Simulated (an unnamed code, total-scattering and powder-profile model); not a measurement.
# The PDF of Zn₃Pb

Space group Fm-3m (no. 225), a = 6.7934 Å.

```csv
site,atom,x,y,z
4a,Pb,0,0,0
4b,Zn,1/2,0,0
8c,Zn,1/4,1/4,3/4
```

The structure is made up (other elements in a known structure type) and was relaxed with DFT (r2SCAN) in that symmetry; it need not be stable.

Simulated PDF in the usual small-box form: Gaussian pair peaks weighted by bi bj/⟨b⟩² (atomic numbers for X-rays), the baseline −4πρ₀r, resolution damping and a Fourier cut at Qmax. Settings: X-ray weights (bi = Z), Uiso Pb 0.0084, Zn 0.013 Å², Qmax 25 Å⁻¹, Qdamp 0.04 Å⁻¹, Qbroad 0.01 Å⁻¹, δ₂ 0 Å², r up to 8.0 Å.

Predict G(r) up to 8 Å.

| maximum (Å) | G (Å⁻²) | heaviest pairs near it |
| --- | --- | --- |
| 2.94 | 4.7 | Pb–Zn 2.942 Å, 8 per Pb on average; Zn–Zn 2.942 Å, 5.3 per Zn on average |
| 3.38 | 2.1 | Pb–Zn 3.397 Å, 6 per Pb on average; Zn–Zn 3.397 Å, 4 per Zn on average |

Weights bi bj/⟨b⟩² an atom pair: Pb–Pb 3.64, Pb–Zn 1.33, Zn–Zn 0.49.

Maxima of clear prominence from the shortest distance on, r in Å (G in Å⁻²): 2.94 (4.7), 3.38 (2.1), 4.80 (6.0), 5.65 (7.4), 6.79 (-1.1), 7.49 (7.4).

Partial contributions at the maxima (each with its share of the baseline):

| r (Å) | Pb-Pb | Pb-Zn | Zn-Zn |
| --- | --- | --- | --- |
| 2.95 | -0.4 | 4.0 | 1.1 |
| 3.40 | -0.5 | 2.1 | 0.5 |
| 4.80 | 6.2 | -1.5 | 1.4 |
| 5.65 | -0.8 | 6.4 | 1.8 |
| 6.80 | 1.4 | -2.1 | -0.4 |
| 7.50 | -1.0 | 6.6 | 1.8 |

Run time: 4.2 s on 4 threads of AMD EPYC 7R13 (Zen 3), shared host (unnamed code, cell relaxation, r2SCAN, Zn3Pb, 4 atoms, k-mesh 7×7×7, cutoff 500 eV).

[Logs are printed without paths, hosts, clocks, repeated set-up lines and the standing remarks that a program may print on its own settings, such as how far it seeks lower states.]

[A formula made up here can match a known compound.]
